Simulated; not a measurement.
# RbCl (001) on ZrN(001): work function and capacitance, part 5 of 5

How does RbCl (001) on ZrN(001) act as a gate dielectric or work-function layer?

Plane-wave DFT, PBE-D3(BJ), built-in PAW.

So far, work function, upper face (eV): step 2 (the bare metal) 2.34; step 3 (18 atoms, units 1) 1.65; step 6 (20 atoms, units 2) 1.41; step 9 (22 atoms, units 3) 1.35; step 12 (26 atoms, units 5) 1.38.

## Step 15: Work function against thickness

This step: plane-wave DFT, PBE-D3(BJ), built-in PAW; work function against the film's thickness.

The runs are now put side by side.

The work function, upper face by units of the film:

| units of the film | work function, upper face (eV) |
| --- | --- |
| 0.00 | 2.34 |
| 1.00 | 1.65 |
| 2.00 | 1.41 |
| 3.00 | 1.35 |
| 5.00 | 1.38 |

The dipole along the normal by units of the film:

| units of the film | dipole along the normal (e·Å) |
| --- | --- |
| 0.00 | 0.00422 |
| 1.00 | 0.0839 |
| 2.00 | 0.112 |
| 3.00 | 0.118 |
| 5.00 | 0.114 |

## Step 16: Varying the input

This step: plane-wave DFT, PBE-D3(BJ), built-in PAW.

System of this step: 1 unit of RbCl (001) on ZrN(001). The cell holds 18 atoms: 8 Zr, 8 N, 1 Rb and 1 Cl. Cell: a = 4.653 Å, b = 4.653 Å, c = 28.931 Å, α = 90.0°, β = 90.0°, γ = 90.0°. Regions: metal, 16 atoms (8 Zr and 8 N); film, 2 atoms (1 Rb and 1 Cl). Vacuum lies along c.

An input spoilt on purpose, to show how the run answers: it repeats the earlier run at 0.1 V/Å, 1 unit with efield.ramp_width from 0.06 to 0.9, and scf.max_iter set to 100.

input.yaml

```yaml
crystal:
  lattice:
    - [4.65276262, 0.0, 0.0]
    - [0.0, 4.65276262, 0.0]
    - [0.0, 0.0, 28.9314150836]
  atoms:
    - { symbol: Zr, position: [0.0, 0.5, 0.3110805321] }
    - { symbol: Zr, position: [0.5, 0.0, 0.3110805321] }
    - { symbol: "N", position: [0.0, 0.0, 0.3110805321] }
    - { symbol: "N", position: [0.5, 0.5, 0.3110805321] }
    - { symbol: Zr, position: [0.0, 0.0, 0.3892414179] }
    - { symbol: Zr, position: [0.5, 0.5, 0.3892414179] }
    - { symbol: "N", position: [0.0, 0.5, 0.3892414179] }
    - { symbol: "N", position: [0.5, 0.0, 0.3892414179] }
    - { symbol: Zr, position: [0.0, 0.5, 0.46734866] }
    - { symbol: Zr, position: [0.5, 0.0, 0.46734866] }
    - { symbol: "N", position: [0.0, 0.0, 0.4677118172] }
    - { symbol: "N", position: [0.5, 0.5, 0.4694797122] }
    - { symbol: Zr, position: [0.0, 0.0, 0.5408347945] }
    - { symbol: Zr, position: [0.5, 0.5, 0.5455216356] }
    - { symbol: "N", position: [0.0, 0.5, 0.5470458342] }
    - { symbol: "N", position: [0.5, 0.0, 0.5470458342] }
    - { symbol: Rb, position: [0.0, 0.0, 0.6590494855] }
    - { symbol: Cl, position: [0.5, 0.5, 0.6455508623] }
kpoints:
  mp_grid: { grid: [8, 8, 1] }
hamiltonian:
  xc: pbe
  dispersion: d3bj
scf:
  occupations: { method: fermi_dirac, width: 0.1 }
  convergence: { dr2_threshold: 1.0e-10 }
  max_iter: 100
efield:
  axis: 3
  dipole_correction: true
  ramp_position: 0.97
  ramp_width: 0.9
  amplitude: 0.1
output:
  write_potential: true
  write_density: true
  volumetric_format: npy
```

Launch:

```sh
> dft run input.yaml --threads 4 --pin off --max-ram 12288MiB --backend cpu --events-out ev --progress --plain --runs-dir out
```

Numbers of over 12 decimals in the logs are rounded to 6 here.

Log:

```text
Engine: dft, aarch64-unknown-linux-gnu
Pseudopotentials: kind: paw
Pseudopotential: Zr, paw, valence charge 12, recommended cutoff 420 eV (normal), Zr.paw
Pseudopotential: N, paw, valence charge 5, recommended cutoff 420 eV (normal), N.paw
Pseudopotential: Rb, paw, valence charge 9, recommended cutoff 420 eV (normal), Rb.paw
Pseudopotential: Cl, paw, valence charge 7, recommended cutoff 420 eV (normal), Cl.paw
Functional definition: PBE
  parameter kappa = 0.804
  parameter beta = 0.066725
  exchange = pbe_x(kappa = kappa, mu = beta*pi^2/3)
  correlation = pbe_c(beta = beta)
Crystal: 18 atoms, lattice volume = 626.313 Å³
Basis set: ecut = 420 eV, 12225 PW (Γ)
Bands: 94, of which v1, the nominal top of the filled ones, is band 76 counted from 1 (75 counted from 0)
Symmetry: 8 space group operations
Space group: P4mm (ITA 99), of the structure as read, at distance tolerance 8.6e-5 Å
k-points: 15 of 64
Non-local potential: Zr, projectors of the file, l = 0: 3, l = 1: 2, l = 2: 2, l = 3: 2
Non-local potential: N, projectors of the file, l = 0: 2, l = 1: 2, l = 2: 1
Non-local potential: Rb, projectors of the file, l = 0: 3, l = 1: 2, l = 2: 2
Non-local potential: Cl, projectors of the file, l = 0: 2, l = 1: 2, l = 2: 2
PAW form: soft (Blöchl's): semilocal exchange-correlation on the pseudo side does not see the compensation charge
PAW one-centre angular grid: Zr, 590 points (default); XC on 64 Gauss nodes
PAW one-centre angular grid: N, 110 points (default); XC on 64 Gauss nodes
PAW one-centre angular grid: Rb, 110 points (default); XC on 64 Gauss nodes
PAW one-centre angular grid: Cl, 110 points (default); XC on 64 Gauss nodes
Initial density: superposition of atomic densities (neutral atoms: chi_scale 0, normalization atom, screened)
Initial wavefunctions: pseudopotential atomic-orbital guess
Functional: x = pbe(κ = 0.804, μ = 0.219515), c = pbe(β = 0.066725)
Error: efield: ion 0 (Zr) at fractional coordinate 0.3111 along the field axis lies inside the sawtooth ramp with 2 of the planes that the density is read on at each end, [0.9600, 0.8800] — the ramp must sit in vacuum (an ion there feels the fictitious reversed slope); set or move the ramp (efield.ramp_position / ramp_width) or move the geometry
```

Run time: 0.36 s. Hardware: 4 threads of Arm Neoverse V1, shared host; peak memory 0.8 GiB.

The input was rejected at the start.

The program's message: “Error: efield: ion 0 (Zr) at fractional coordinate 0.3111 along the field axis lies inside the sawtooth ramp with 2 of the planes that the density is read on at each end, [0.9600, 0.8800] — the ramp m …”

The fault put into the input: a ramp so wide that it reaches the atoms.

## Step 17: Varying the input

Another changed input: it repeats the earlier run at 0.1 V/Å, 1 unit with basis.xc_grid to 2, kpoints.mp_grid.grid from [8, 8, 1] to [12, 12, 1] and basis.ecutrho_ratio to 4.

input.yaml, as its differences from that of step 16:

```diff
@@ -25,3 +25,3 @@
 kpoints:
-  mp_grid: { grid: [8, 8, 1] }
+  mp_grid: { grid: [12, 12, 1] }
 hamiltonian:
@@ -32,3 +32,2 @@
   convergence: { dr2_threshold: 1.0e-10 }
-  max_iter: 100
 efield:
@@ -37,3 +36,3 @@
   ramp_position: 0.97
-  ramp_width: 0.9
+  ramp_width: 0.06
   amplitude: 0.1
@@ -43 +42,4 @@
   volumetric_format: npy
+basis:
+  xc_grid: 2
+  ecutrho_ratio: 4
```

Log:

```text
[...]
Crystal: 18 atoms, lattice volume = 626.313 Å³
Basis set: ecut = 420 eV, 12225 PW (Γ), exchange–correlation on 64×64×400 points (8 copies of the dense FFT grid, shifted against one another)
Bands: 94, of which v1, the nominal top of the filled ones, is band 76 counted from 1 (75 counted from 0)
Symmetry: 8 space group operations
[...]
k-points: 28 of 144
[...]
SCF iter   1: F=—  HF=-40944.355647 eV  |F-HF|=—  |Δ(HF+E_count)|=         —  Δρ=9.06e-2  dr2=9.56e1  ethr=3.10e-3  p=0.160 e·Å  D=4.62e-2 V/Å  ΔV_dip=-1.34 eV  dr2_dipole=3.09e-1  V_vac-E_F(+/−)=8.16/6.83 eV  ⟨swp⟩=8.4  Hψ=12954  notcnv=0  defer=7
[...]
SCF iter  25: F=-40922.417559 eV  HF=-40922.417559 eV  |F-HF|=1.16e-10  |Δ(HF+E_count)|=  1.96e-10  Δρ=4.48e-8  dr2=5.46e-11  ethr=1.00e-12  p=0.293 e·Å  D=8.47e-2 V/Å  ΔV_dip=-2.45 eV  dr2_dipole=7.26e-12  V_vac-E_F(+/−)=2.06/1.85 eV  ⟨swp⟩=16.3  Hψ=13548  notcnv=0
SCF 1 converged in 25 iterations: F = -40922.417559 eV  dr2 = 5.46e-11
[...]
SCF converged after 25 iterations
Free energy (F): -40922.417559 eV
[...]
Internal energy: -40922.153103 eV  (E = F + TS)
E sigma→0 (E₀):  -40922.285331 eV
Entropy (-TS):   -0.264456 eV (-14.692 meV/atom)
Fermi energy:    5.003220 eV
Dipole field:    D = 0.084679 V/Å  (p = 0.293092 e·Å, saw-weighted, corrected)
Work function:   not extracted (applied field tilts the vacuum); planar V_es + V_field profile in the machine report
[...]
--- Band table (eV; the first three rows and the last of 28) ---
  k-point 0: bands = [... 72 lower, 2.5833, 2.5833, 2.7651, 2.7651, 3.5740, 4.4716, 4.5898, 4.5898, ... 14 higher]
  k-point 1: bands = [... 72 lower, 2.4572, 2.7603, 2.9137, 2.9329, 3.7940, 4.6088, 4.6246, 4.6610, ... 14 higher]
  k-point 2: bands = [... 72 lower, 2.8124, 2.9267, 3.3307, 3.4816, 4.2904, 4.6633, 4.8757, 4.9012, ... 14 higher]
  k-point 27: bands = [... 72 lower, 5.6235, 6.0461, 6.0461, 6.5365, 6.8622, 6.8733, 6.9156, 6.9156, ... 14 higher]
```

It took 3.6 min on 4 threads; peak memory 2.7 GiB.

Numbers from this step:

```yaml
energy_at_zero_smearing: -40922.2853 eV
dipole_along_the_normal: 0.2931 e·Å
```

| quantity | this run | earlier run | difference |
| --- | --- | --- | --- |
| dipole along the normal (e·Å) | 0.2931 | 0.2927 | 4.0e-4 |

The dipole moves by under 0.5 % or 5e-5 e·Å. The run took 25 SCF cycles against 27.

## Step 18: Summary of results

```yaml
work_function_of_the_strained_metal: 2.34 eV
work_function_with_1_unit: 1.65 eV
work_function_with_2_units: 1.41 eV
work_function_with_3_units: 1.35 eV
work_function_with_5_units: 1.38 eV
```

**Reading.** The thickest film changes the work function by -0.95 eV, to 1.38 eV; no ε of the film was obtained. The change is set by the first layers and then levels off. A fall is what compression of the metal's electron tail, or electrons passing from film to metal, would give. In some field runs the program warns of electrons in the vacuum, so the response of those films is left out. Film thickness counts from the metal's top layer to the film's top atom, and the fit includes the thinnest film, which has no interior. The metal is strained by 1.6 % against its tabulated lattice to fit the film, and one registry was run. In 2 runs of the series (-0.1 V/Å) the program warns that electrons reach the sawtooth's ramp, which makes dipole and work function less sure.

[Logs are printed without paths, hosts, clocks, repeated set-up lines and the standing remarks that a program may print on its own settings, such as how far it seeks lower states.]

[Hosts, paths, dates, database ids (printed as entryN), source tags and the programs' standing remarks are cut or masked in the printed files.]

[Maps of the electrostatic potential energy from the program leave out the sawtooth potential of an applied field or a dipole correction, so their vacuum need not be flat; planar profiles and work functions include it.]
